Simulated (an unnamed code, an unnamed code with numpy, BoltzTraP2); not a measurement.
# Carriers in CsCuI2 (invented, CuAu-ordered zincblende type), part 3 of 3

Aim: where do the bands of CsCuI2 (invented, CuAu-ordered zincblende type) have their extrema, how heavy are electrons and holes, and what Seebeck coefficient follows?

unnamed code; DFT PBE, scalar-relativistic, plane waves, PAW.

So far, gap on the ground-state mesh (eV): step 2 (a first look on a coarse mesh) 1.20; step 3 (rough relaxation) 1.34; step 4 (relaxing the structure) 1.31; step 5 (tight relaxation) 1.31; step 6 (band mesh and path) 1.31. The relaxed cell has a = 4.761, c = 8.215 Å (conventional setting).

### Step 8. Search between mesh points

The input, input.yaml:

```yaml
crystal:
  lattice:
    - [4.7606899154, 0.0, 0.0]
    - [0.0, 4.7606899154, 0.0]
    - [0.0, 0.0, 8.2149608514]
  atoms:
    - { symbol: Cs, position: [0.0, 0.0, 0.0] }
    - { symbol: Cu, position: [0.5, 0.5, 0.5] }
    - { symbol: I, position: [0.0, 0.5, 0.3424236186] }
    - { symbol: I, position: [0.5, 0.0, 0.6575763814] }
kpoints:
  mp_grid: { grid: [6, 6, 4] }
hamiltonian:
  xc: pbe
scf:
  occupations: { method: gaussian, width: 0.01 }
  n_extra_bands: 10
output:
  eigenvalues: true
  eigenstates:
    kpoints:
      - [0.103788663, 0.103788663, 0.0]
      - [0.115861884, 0.103788663, 0.0]
      - [0.103788663, 0.115861884, 0.0]
      - [0.103788663, 0.103788663, 0.020833333]
      - [0.112325719, 0.112325719, 0.0]
      - [0.112325719, 0.095251606, 0.0]
      - [0.112325719, 0.103788663, 0.014731391]
      - [0.112325719, 0.103788663, -0.014731391]
      - [0.103788663, 0.112325719, 0.014731391]
      - [0.103788663, 0.112325719, -0.014731391]
      - [0.091715441, 0.103788663, 0.0]
      - [0.103788663, 0.091715441, 0.0]
      - [0.103788663, 0.103788663, -0.020833333]
      - [0.095251606, 0.095251606, 0.0]
      - [0.095251606, 0.112325719, 0.0]
      - [0.095251606, 0.103788663, -0.014731391]
      - [0.095251606, 0.103788663, 0.014731391]
      - [0.103788663, 0.095251606, -0.014731391]
      - [0.103788663, 0.095251606, 0.014731391]
checkpoint:
  read: start.run
  write: ck
  compress: false
  write_wavefunctions: false
  write_every: 100000
```

Started as:

```console
$ dft run input.yaml --threads 2 --pin off --max-ram 5120MiB --backend cpu --events-out ev --progress --plain --runs-dir out
```

Numbers of over 12 decimals in the logs are rounded to 6 here.

Output:

```text
[...]
Crystal: 4 atoms, lattice volume = 186.185 Å³
Basis set: ecut = 420 eV, 3619 PW (Γ)
Bands: 41, of which v1, the nominal top of the filled ones, is band 31 counted from 1 (30 counted from 0)
Symmetry: 8 space group operations
[...]
k-points: 30 of 144 (time reversal used)
[...]
--- Band table (eV; the first three rows and the last of 30) ---
  k-point 0: bands = [... 27 lower, 3.4452, 4.2302, 4.2302, 4.2335, 5.5980, 7.0461, 7.7568, 8.3097, ... 6 higher]
  k-point 1: bands = [... 27 lower, 3.4450, 4.1452, 4.2538, 4.2538, 5.9362, 7.2222, 7.4218, 8.4080, ... 6 higher]
  k-point 2: bands = [... 27 lower, 3.4447, 4.0789, 4.2777, 4.2777, 6.5818, 6.7077, 7.8296, 7.8461, ... 6 higher]
  k-point 29: bands = [... 27 lower, 3.3271, 3.3271, 3.6817, 3.7870, 7.2928, 7.9108, 7.9108, 8.7345, ... 6 higher]
[key lines of the parts left out:]
SCF converged after 3 iterations
Free energy (F): -27324.568005 eV
Fermi energy:    4.941748 eV
```

Run time: 15 s. Hardware: 2 threads of Intel Xeon Platinum 8259CL at 2.50GHz (Skylake/Cascade Lake), shared host; peak memory 0.56 GiB.

### Step 9. Curvature at the band edges

Central differences along 13 directions give the curvature at each extremum. Two step lengths are used, which the caption names.

input.yaml, the sections that differ from step 8:

```yaml
output:
  eigenvalues: true
  eigenstates:
    kpoints:
      - [0.0, 0.0, 0.0]
      - [0.006061499, 0.0, 0.0]
      - [0.0, 0.006061499, 0.0]
      - [0.0, 0.0, 0.010459613]
      - [0.004286127, 0.004286127, 0.0]
      - [0.004286127, -0.004286127, 0.0]
      - [0.004286127, 0.0, 0.007396063]
      - [0.004286127, 0.0, -0.007396063]
      [... 151 more points cut here ...]
# crystal, kpoints, hamiltonian, scf, checkpoint: as in step 8
```

Output:

```text
[...]
Crystal: 4 atoms, lattice volume = 186.185 Å³
Basis set: ecut = 420 eV, 3619 PW (Γ)
Bands: 41, of which v1, the nominal top of the filled ones, is band 31 counted from 1 (30 counted from 0)
Symmetry: 8 space group operations
[...]
k-points: 30 of 144 (time reversal used)
[...]
SCF iter   3: F=-27324.568005 eV  HF=-27324.568005 eV  |F-HF|=9.64e-10  |Δ(HF+E_count)|=  3.64e-12  Δρ=5.30e-7  dr2=4.16e-10  ethr=1.85e-12  ⟨swp⟩=1.0  Hψ=3095  notcnv=0
SCF 1 converged in 3 iterations: F = -27324.568005 eV  dr2 = 4.16e-10
[...]
SCF converged after 3 iterations
Free energy (F): -27324.568005 eV
[...]
Internal energy: -27324.568005 eV  (E = F + TS)
E sigma→0 (E₀):  -27324.568005 eV
Fermi energy:    4.941748 eV
[...]
--- Band table (eV; the first three rows and the last of 30) ---
  k-point 0: bands = [... 27 lower, 3.4452, 4.2302, 4.2302, 4.2335, 5.5980, 7.0461, 7.7568, 8.3097, ... 6 higher]
  k-point 1: bands = [... 27 lower, 3.4450, 4.1452, 4.2538, 4.2538, 5.9362, 7.2222, 7.4218, 8.4080, ... 6 higher]
  k-point 2: bands = [... 27 lower, 3.4447, 4.0789, 4.2777, 4.2777, 6.5818, 6.7077, 7.8296, 7.8461, ... 6 higher]
  k-point 29: bands = [... 27 lower, 3.3271, 3.3271, 3.6817, 3.7870, 7.2928, 7.9108, 7.9108, 8.7345, ... 6 higher]
```

Run time: 49 s. Hardware: 2 threads; peak memory 0.9 GiB.

Numbers from this step:

- gap: 1.278 eV
- least direct gap at the extrema: 1.365 eV

Principal masses from central differences at 0.008 and 0.03 1/Å; none where several bands meet, where no mass tensor could be fitted or where the gap at the point is too small for a parabola. Band extrema:

```tsv
band	point	k1	k2	k3	valleys in the zone	degeneracy	E - E_VBM (eV)	direct gap there (eV)	m1 (m_e)	m2 (m_e)	m3 (m_e)	DOS mass of one valley (m_e)	conductivity mass (m_e)	non-parabolicity (1/eV)
conduction	Γ	0	0	0	1	1	1.278	1.365	0.286	0.286	0.357	0.308	0.306	-
valence	Γ-M 0.21	0.1032	0.1032	0	4	1	0	1.705	1.52	1.85	2.87	2	1.94	-
valence	Z	0	0	-0.5	1	2	-0.0423	2.304	-	-	-	-	-	-
```

Cartesian directions of the cell. Directional masses, by row:

```tsv
band	point	branch from the edge	offset from the edge (eV)	m along 100 (m_e)	m along 010 (m_e)	m along 001 (m_e)	m along 110 (m_e)	m along 101 (m_e)	m along 011 (m_e)	m along 111 (m_e)
conduction	Γ	1	0	0.286	0.286	0.357	0.286	0.318	0.318	0.306
valence	Γ-M 0.21	1	0	1.67	1.67	2.87	1.52	2.11	2.11	1.8
valence	Z	1	0	4.62	4.62	4.73	8.13	4.67	4.67	6.71
valence	Z	2	0	1.34	1.34	4.73	1.18	2.09	2.09	1.57
```

Band alignment, in eV, zero at the valence-band maximum:

```tsv
	energy (eV)
conduction Γ	1.28
valence Γ-M 0.21	0.00
valence Z	-0.04
valence Z	-0.04
```

The refined gap is 1.278 eV, 34 meV under the value on the ground-state mesh, which misses an extremum. Spin–orbit coupling is left out, and with these heavy atoms it can move the edges and change the masses.

### Step 10. Boltzmann transport at constant relaxation time

Boltzmann transport with one relaxation time: doping only moves the chemical potential, and τ drops out of the Seebeck and Hall coefficients.

This step: DFT PBE, scalar-relativistic, plane waves, PAW (unnamed code with numpy post-processing).

This step gave:

```
hole density-of-states mass at 300 K     : 6.69 m_e, all valleys
electron density-of-states mass at 300 K : 0.322 m_e, all valleys; rough where light
gap used                                 : 1.278 eV
```

Rigid bands, constant relaxation time; rows that the mesh does not resolve are left out; y agrees with x. Transport, by row, the first 40 of 48 rows:

```tsv
T (K)	doping (cm^-3, + holes)	mu - E_VBM (eV)	S x (uV/K)	S z (uV/K)	sigma/tau x (1/(Ω m s))	sigma/tau z (1/(Ω m s))	kappa_e/tau x (W/(m K s))	kappa_e/tau z (W/(m K s))	S² sigma/tau x (W/(m K² s))	S² sigma/tau z (W/(m K² s))	R_H, B along z (cm³/C)	Lorenz number (1e-8 V²/K²)	conductivity mass (m_e)	minority/majority carriers	mean S with tau ~ 1/DOS (uV/K)
300	-1.00e21	2.086	-12.3	-13.4	4.84e19	4.66e19	3.54e14	3.32e14	7.27e9	8.40e9	-0.00482	2.42	0.59	3.90e-36	0.3
300	-3.00e20	1.709	-24.8	-24.2	1.98e19	1.61e19	1.44e14	1.18e14	1.23e10	9.44e9	-0.0198	2.42	0.455	2.80e-29	-7.7
300	-1.00e20	1.504	-46.2	-44.5	7.82e18	6.75e18	5.51e13	4.69e13	1.67e10	1.34e10	-0.0616	2.34	0.378	2.30e-25	-22.2
300	-3.00e19	1.379	-92.9	-96.1	2.60e18	2.21e18	1.68e13	1.41e13	2.24e10	2.04e10	-0.207	2.15	0.343	9.70e-23	-62.1
300	-1.00e19	1.317	-161.5	-166.5	9.01e17	7.40e17	5.34e12	4.44e12	2.35e10	2.05e10	-0.625	1.98	0.333	3.20e-21	-123.4
300	-3.00e18	1.273	-253.9	-259.4	2.75e17	2.22e17	1.55e12	1.28e12	1.77e10	1.49e10	-2.09	1.89	0.329	6.00e-20	-210.9
300	-1.00e18	1.241	-345.1	-350.7	9.21e16	7.39e16	5.09e11	4.20e11	1.10e10	9.08e9	-6.27	1.86	0.328	6.30e-19	-300.3
300	-1.00e17	1.179	-541.9	-547.5	9.24e15	7.39e15	5.05e10	4.17e10	2.71e9	2.21e9	-62.7	1.84	0.327	6.70e-17	-496.1
300	1.00e17	0.2165	913.7	873.7	1.13e15	3.71e14	6.48e9	1.15e9	9.46e8	2.83e8	55.6	1.79	3.21	6.80e-17	834.4
300	1.00e18	0.157	715.3	675.3	1.13e16	3.70e15	6.48e10	1.15e10	5.80e9	1.69e9	5.55	1.79	3.21	6.80e-19	636
300	3.00e18	0.1285	620.8	580.7	3.40e16	1.11e16	1.94e11	3.46e10	1.31e10	3.74e9	1.85	1.79	3.21	7.50e-20	541.5
300	1.00e19	0.0973	517.4	477.1	1.13e17	3.69e16	6.48e11	1.15e11	3.02e10	8.39e9	0.554	1.79	3.22	6.70e-21	438.1
300	3.00e19	0.0685	423.7	382.8	3.36e17	1.10e17	1.94e12	3.44e11	6.04e10	1.60e10	0.183	1.8	3.24	7.30e-22	344.7
300	1.00e20	0.0361	323.4	280.4	1.10e18	3.52e17	6.39e12	1.13e12	1.15e11	2.77e10	0.0538	1.82	3.32	6.30e-23	245.2
300	3.00e20	0.0042	237.6	189.4	3.12e18	9.60e17	1.87e13	3.26e12	1.76e11	3.44e10	0.0168	1.88	3.53	6.10e-24	162.7
300	1.00e21	-0.0383	157.9	96.8	9.20e18	2.37e18	5.80e13	9.93e12	2.29e11	2.22e10	0.00411	2.02	4.07	3.50e-25	100.1
600	-1.00e21	2.079	-25.3	-23.8	4.80e19	4.52e19	6.99e14	5.92e14	3.07e10	2.57e10	-0.00479	2.35	0.599	4.50e-18	1.7
600	-3.00e20	1.701	-49.1	-50.2	1.96e19	1.61e19	2.73e14	2.34e14	4.73e10	4.05e10	-0.0198	2.36	0.459	2.20e-14	-16.8
600	-1.00e20	1.492	-89.2	-86.6	7.63e18	6.50e18	9.97e13	8.35e13	6.07e10	4.88e10	-0.0616	2.17	0.389	3.80e-12	-48.5
600	-3.00e19	1.357	-160.5	-161.6	2.48e18	2.12e18	2.96e13	2.45e13	6.40e10	5.53e10	-0.207	1.97	0.358	1.80e-10	-115.7
600	-1.00e19	1.276	-243.4	-246.2	8.53e17	7.18e17	9.63e12	7.94e12	5.05e10	4.35e10	-0.624	1.87	0.349	2.50e-9	-195.8
600	-3.00e18	1.204	-342.7	-346.2	2.59e17	2.16e17	2.85e12	2.35e12	3.04e10	2.59e10	-2.08	1.83	0.346	3.30e-8	-293.7
600	-1.00e18	1.145	-436	-439.7	8.65e16	7.22e16	9.48e11	7.80e11	1.65e10	1.40e10	-6.25	1.82	0.345	3.20e-7	-386.5
600	-1.00e17	1.025	-633.8	-637.6	8.67e15	7.22e15	9.47e10	7.79e10	3.48e9	2.94e9	-62.5	1.81	0.344	3.20e-5	-584.1
600	1.00e17	0.4903	1014	944.5	9.21e14	1.91e14	9.66e9	1.82e9	9.48e8	1.71e8	37.5	1.73	4.16	3.20e-5	888.5
600	1.00e18	0.3712	816.8	749.1	9.21e15	1.91e15	8.58e10	9.64e9	6.14e9	1.07e9	3.77	1.49	4.16	3.20e-7	764.8
600	3.00e18	0.3144	722.2	654.4	2.76e16	5.73e15	2.57e11	2.87e10	1.44e10	2.45e9	1.26	1.48	4.16	3.60e-8	670.9
600	1.00e19	0.252	618.5	550.7	9.20e16	1.91e16	8.57e11	9.55e10	3.52e10	5.78e9	0.377	1.48	4.16	3.20e-9	567.4
600	3.00e19	0.195	524	456.1	2.76e17	5.69e16	2.57e12	2.86e11	7.57e10	1.18e10	0.125	1.49	4.17	3.60e-10	473.3
600	1.00e20	0.1318	421	352.7	9.16e17	1.87e17	8.53e12	9.49e11	1.62e11	2.32e10	0.037	1.49	4.19	3.20e-11	371.4
600	3.00e20	0.0724	328.1	259	2.72e18	5.35e17	2.53e13	2.81e12	2.93e11	3.59e10	0.0119	1.49	4.25	3.30e-12	281.9
600	1.00e21	0.001	229.4	158.6	8.83e18	1.54e18	8.23e13	8.87e12	4.65e11	3.86e10	0.00318	1.51	4.4	2.50e-13	194.3
900	-1.00e21	2.067	-40.2	-31.2	4.74e19	4.29e19	1.05e15	7.60e14	7.65e10	4.19e10	-0.00472	2.3	0.614	6.20e-12	3.4
900	-3.00e20	1.688	-72.7	-75.6	1.91e19	1.59e19	3.84e14	3.33e14	1.01e11	9.11e10	-0.0197	2.26	0.468	2.70e-9	-28.6
900	-1.00e20	1.472	-126.4	-124.7	7.36e18	6.22e18	1.36e14	1.16e14	1.18e11	9.66e10	-0.0615	2.06	0.404	1.30e-7	-75.4
900	-3.00e19	1.319	-209	-208.7	2.36e18	2.00e18	4.07e13	3.40e13	1.03e11	8.73e10	-0.207	1.91	0.377	3.20e-6	-155.8
900	-1.00e19	1.215	-296.6	-297.2	8.06e17	6.82e17	1.35e13	1.12e13	7.09e10	6.02e10	-0.624	1.85	0.369	3.70e-5	-242.3
900	-3.00e18	1.114	-397.6	-398.7	2.44e17	2.06e17	4.06e12	3.34e12	3.86e10	3.27e10	-2.08	1.83	0.366	4.50e-4	-342.9
900	-1.00e18	1.027	-490.5	-492.3	8.19e16	6.90e16	1.45e12	1.13e12	1.97e10	1.67e10	-6.21	1.92	0.365	0.0041	-436.3
900	-1.00e17	0.869	-621.4	-659.4	1.10e16	9.10e15	9.63e11	2.57e11	4.25e9	3.96e9	-45.1	7.79	-	0.24	-610.5
```

Mean of the diagonal. The Seebeck coefficient by p-type doping:

```tsv
p-type doping (cm^-3)	300 K (μV/K)	600 K (μV/K)	900 K (μV/K)
1.0e17	900	991	-381
1.0e18	702	794	677
3.0e18	607	700	716
1.0e19	504	596	630
3.0e19	410	501	537
1.0e20	309	398	433
3.0e20	222	305	339
1.0e21	138	206	236
```

The density of states has structure finer than the step of the table below, so its rows give means over 0.1 eV, whole bins alone (the curve runs from -1.5 to 2.76 eV). Peaks (eV: height): -1.00: 29.1, -0.88: 17.5, -0.56: 14.3.

The density of states by energy, zero at the valence-band maximum; means over each step:

```tsv
energy (eV)	density of states (states/eV/cell)
-1.4	0.0423
-1.3	0
-1.2	0
-1.1	0
-1.0	15.6
-0.9	14.8
-0.8	10.6
-0.7	7.11
-0.6	11.2
-0.5	8.49
-0.4	6.62
-0.3	7.27
-0.2	8.60
-0.1	8.01
0.0	1.69
0.1	0
0.2	0
0.3	0
0.4	0
0.5	0
0.6	0
0.7	0
0.8	0
0.9	0
1.0	0
1.1	0
1.2	0
1.3	0.0305
1.4	0.0861
1.5	0.130
1.6	0.178
1.7	0.229
1.8	0.286
1.9	0.343
2.0	0.406
2.1	0.484
2.2	0.592
2.3	0.767
2.4	1.29
2.5	2.28
2.6	2.06
2.7	1.88
```

The hot, lightly doped rows show conduction by both carriers. Its onset is set by the gap, which a semilocal level does not get right.

Settings: bands on 12×12×8 points, 915 star functions (5 a point), sums on 72×72×42; no shift of the gap.

The thermal density-of-states mass of electrons, 0.32 mₑ, agrees with 0.31 mₑ from the curvature and the valley count.

### Step 11. The same bands in BoltzTraP2

A public code on the same bands checks the own sums.

This step: DFT PBE, scalar-relativistic, plane waves, PAW; rigid bands, constant relaxation time (BoltzTraP2 26.3.1).

Started as:

```console
$ btp2 -vv -n 2 interpolate -m 3 -e -0.1 -E 0.1 boltztrap.boltztrap
$ btp2 -vv -n 2 integrate interpolation.bt2 200:900:200
```

Output:

```text
[... loader messages cut ...]
INFO    │ successfully loaded a VASP calculation
INFO    │ Fermi energy: 0.182178
INFO    │ Number of independent second-order linear response tensors: 2
INFO    │ Nvalence (before BANDANA) = 62.0
INFO    │ BANDANA output
INFO    │ 24 0.072417 0.093694 True
INFO    │ 25 0.090190 0.105951 True
INFO    │ 26 0.121159 0.125341 True
INFO    │ 27 0.122269 0.133795 True
INFO    │ 28 0.122269 0.155455 True
INFO    │ 29 0.135299 0.157201 True
INFO    │ 30 0.136903 0.158630 True
INFO    │ 31 0.205722 0.275582 True
INFO    │ 32 0.246503 0.307395 True
INFO    │ 33 0.272747 0.322262 True
INFO    │ Nvalence (after BANDANA chops off low and high lying bands) = 14.0
INFO    │ there are 140 irreducible k points in the input
INFO    │ 420 irreducible k points have been requested
INFO    │ 16 unique rotations
INFO    │ 6720 total k points in the sphere
INFO    │ 549 irreducible k points have been generated
INFO    │ the interpolation took 0.0701 s
INFO    │ about to save the results to <dir>
INFO    │ saving the results took 0.0435 s
INFO    │ successfully loaded a BT2 calculation
INFO    │ Fermi energy: 0.182178
INFO    │ sucessfully loaded interpolation.bt2
INFO    │ rebuilding the bands took 0.245 s
INFO    │ computing the DOS took 0.171 s
INFO    │ smoothing the DOS took 0.00172 s
INFO    │ Temperatures: [200. 400. 600. 800.]
INFO    │ Fermi level from DFT: 0.182178
INFO    │ Refined Fermi level: 0.182254
INFO    │ Intrinsic chemical potential for each T: [0.18225383 0.18225383 0.18225383 0.18225383]
INFO    │ Chemical potentials: [0.09548468 0.09580136 0.09611804 0.09643471 0.09675139 0.09706806
INFO    │  ...
INFO    │ computing the FD moments took 0.681 s
INFO    │ trace output file: interpolation.trace
INFO    │ conductivity/seebeck output file: interpolation.condtens
INFO    │ Hall coefficient output file: interpolation.halltens
INFO    │ JSON output file: interpolation.btj
```

It took 7.2 s on 2 threads; peak memory 0.9 GiB.

Resolved: 1.6 or more steps of the interpolation mesh to the thermal or Fermi wavevector, and some 400 points in the thermal shell; interpolated between the rows of .condtens and .halltens to the stated doping; y agrees with x. Transport, by row, the first 40 of 48 rows:

```tsv
T (K)	doping (cm^-3, + holes)	mu - E_VBM (eV)	S x (uV/K)	S z (uV/K)	sigma/tau x (1/(Ω m s))	sigma/tau z (1/(Ω m s))	kappa_e/tau x (W/(m K s))	kappa_e/tau z (W/(m K s))	R_H xyz, B along z (cm³/C)	resolved by the mesh
200	-1.00e21	2.088	-8.6	-32.2	4.24e19	4.53e19	2.49e14	2.08e14	-0.00628	no
200	-3.00e20	1.711	-31.8	-21.2	1.87e19	1.44e19	1.00e14	8.99e13	-0.0198	no
200	-1.00e20	1.506	-28.3	2.6	8.76e18	6.85e18	3.30e13	3.35e13	-0.056	no
200	-3.00e19	1.385	-81.5	-62.5	2.96e18	2.47e18	9.79e12	8.97e12	-0.185	no
200	-1.00e19	1.325	-108.1	-139.5	9.08e17	6.66e17	4.22e12	3.06e12	-0.631	no
200	-1.00e18	1.264	-302.4	-283.1	9.11e16	6.80e16	2.87e11	3.20e11	-6.48	no
200	1.00e18	0.0931	641.6	627.2	1.42e16	5.26e15	5.08e10	1.25e10	6.02	yes
200	1.00e19	0.0532	444.1	429.3	1.41e17	5.22e16	5.08e11	1.24e11	0.601	yes
200	3.00e19	0.0337	351.4	335.6	4.16e17	1.54e17	1.52e12	3.69e11	0.2	yes
200	1.00e20	0.0111	253.9	235.2	1.32e18	4.88e17	4.99e12	1.19e12	0.0589	yes
200	3.00e20	-0.0126	175.2	148.4	3.53e18	1.27e18	1.44e13	3.26e12	0.0186	yes
200	1.00e21	-0.0468	112.4	62.8	9.27e18	2.82e18	4.32e13	8.96e12	0.00453	yes
400	-1.00e21	2.085	-17.9	-28.5	4.68e19	4.47e19	4.88e14	4.29e14	-0.00507	yes
400	-3.00e20	1.707	-33.4	-33.2	1.96e19	1.60e19	1.92e14	1.58e14	-0.0197	no
400	-1.00e20	1.501	-62	-54.3	7.86e18	6.75e18	6.89e13	6.10e13	-0.0612	no
400	-3.00e19	1.374	-116.7	-121.8	2.62e18	2.20e18	2.06e13	1.76e13	-0.203	no
400	-1.00e19	1.306	-194	-205.7	8.92e17	7.17e17	6.92e12	5.45e12	-0.62	no
400	-1.00e18	1.212	-382.5	-393.1	9.03e16	7.00e16	6.59e11	5.50e11	-6.26	no
400	1.00e18	0.2259	762.3	706.9	1.02e16	2.83e15	7.50e10	1.11e10	4.85	yes
400	1.00e19	0.1464	564.2	508.6	1.02e17	2.82e16	7.52e11	1.11e11	0.484	yes
400	3.00e19	0.1082	470.1	414.2	3.03e17	8.39e16	2.25e12	3.33e11	0.16	yes
400	1.00e20	0.0656	368.4	311.4	9.99e17	2.72e17	7.45e12	1.10e12	0.0472	yes
400	3.00e20	0.0247	279.2	219.1	2.91e18	7.59e17	2.19e13	3.23e12	0.0149	yes
400	1.00e21	-0.0271	190.2	123.6	9.07e18	2.01e18	6.89e13	1.00e13	0.00374	yes
600	-1.00e21	2.08	-25.4	-28.9	4.76e19	4.43e19	7.05e14	5.99e14	-0.00484	yes
600	-3.00e20	1.701	-48.8	-50	1.96e19	1.60e19	2.74e14	2.35e14	-0.0197	no
600	-1.00e20	1.492	-89.9	-85.3	7.63e18	6.55e18	9.93e13	8.39e13	-0.0617	no
600	-3.00e19	1.357	-159.5	-163.1	2.50e18	2.13e18	2.97e13	2.41e13	-0.207	no
600	-1.00e19	1.276	-242.8	-250	8.59e17	7.11e17	9.66e12	7.72e12	-0.621	no
600	-1.00e18	1.145	-435.6	-444.1	8.70e16	7.07e16	9.49e11	7.61e11	-6.23	no
600	1.00e18	0.3713	816.6	748.9	9.21e15	1.91e15	8.58e10	9.60e9	3.78	yes
600	1.00e19	0.2522	618.3	550.6	9.21e16	1.91e16	8.59e11	9.60e10	0.378	yes
600	3.00e19	0.1951	523.8	456	2.76e17	5.69e16	2.57e12	2.88e11	0.125	yes
600	1.00e20	0.1319	420.8	352.6	9.16e17	1.87e17	8.55e12	9.53e11	0.0371	yes
600	3.00e20	0.0725	328	259	2.72e18	5.35e17	2.54e13	2.82e12	0.0119	yes
600	1.00e21	0.0011	229.3	158.6	8.83e18	1.54e18	8.23e13	8.89e12	0.00318	yes
800	-1.00e21	2.072	-34.8	-31.1	4.74e19	4.33e19	9.35e14	7.21e14	-0.00476	yes
800	-3.00e20	1.693	-64.7	-67.4	1.93e19	1.60e19	3.49e14	3.05e14	-0.0197	no
800	-1.00e20	1.48	-115.1	-111.8	7.45e18	6.34e18	1.25e14	1.06e14	-0.0616	no
800	-3.00e19	1.333	-193.9	-195.1	2.41e18	2.05e18	3.74e13	3.05e13	-0.207	yes
```

Where its mesh resolves the carriers it lies within 2 µV/K of the own sums, in the mean over directions.

### Step 12. Outcome

- gap: 1.278 eV, indirect
- valence-band maximum: Γ–M at 0.21
- conduction-band minimum: Γ
- electron masses (mₑ): 0.286, 0.286, 0.357
- hole masses (mₑ): 1.52, 1.85, 2.87
- hole valleys: 4
- Seebeck coefficient at 300 K, n-type 1e19 cm⁻³ (x, y, z): -162, -162, -166 µV/K
- Seebeck coefficient at 300 K, p-type 1e19 cm⁻³ (x, y, z): 517, 517, 477 µV/K

What this shows: CsCuI2 (invented, CuAu-ordered zincblende type) has an indirect gap of 1.28 eV at this level, from Γ–M at 0.21 to Γ, with conductivity masses of 0.31 mₑ (from the curvature) for electrons and 1.9 mₑ for holes. At 1e20 cm⁻³ and 300 K the power factor over τ is larger for holes, by a factor of 5.5; equal relaxation times are assumed, which favours heavy bands. At low doping and high temperature, carriers excited across this gap cut the Seebeck coefficient and raise the Lorenz number. BoltzTraP2 and the finer own interpolation differ by 0 µV/K in the median over 7 shared points, 2 at most. Between 1e17 and 1e18 cm⁻³ the Seebeck coefficient of holes falls by 198 µV/K, the (k/e) ln 10 = 198 µV/K a decade of a non-degenerate gas. Semilocal functionals usually give gaps that are too small, and light masses that are too light along with them. Spin–orbit coupling is left out, which can shift and split bands of the heavier elements. The structure was built on a prototype and is not known to exist; its stability against other structures was not tested.

[Launcher and loader lines and one remark on files are left out of these logs.]

[Logs are printed without paths, hosts, clocks, repeated set-up lines and the standing remarks that a program may print on its own settings, such as how far it seeks lower states.]

[Hosts, paths, dates, database ids (printed as entryN), source tags and the programs' standing remarks are cut or masked in the printed files.]
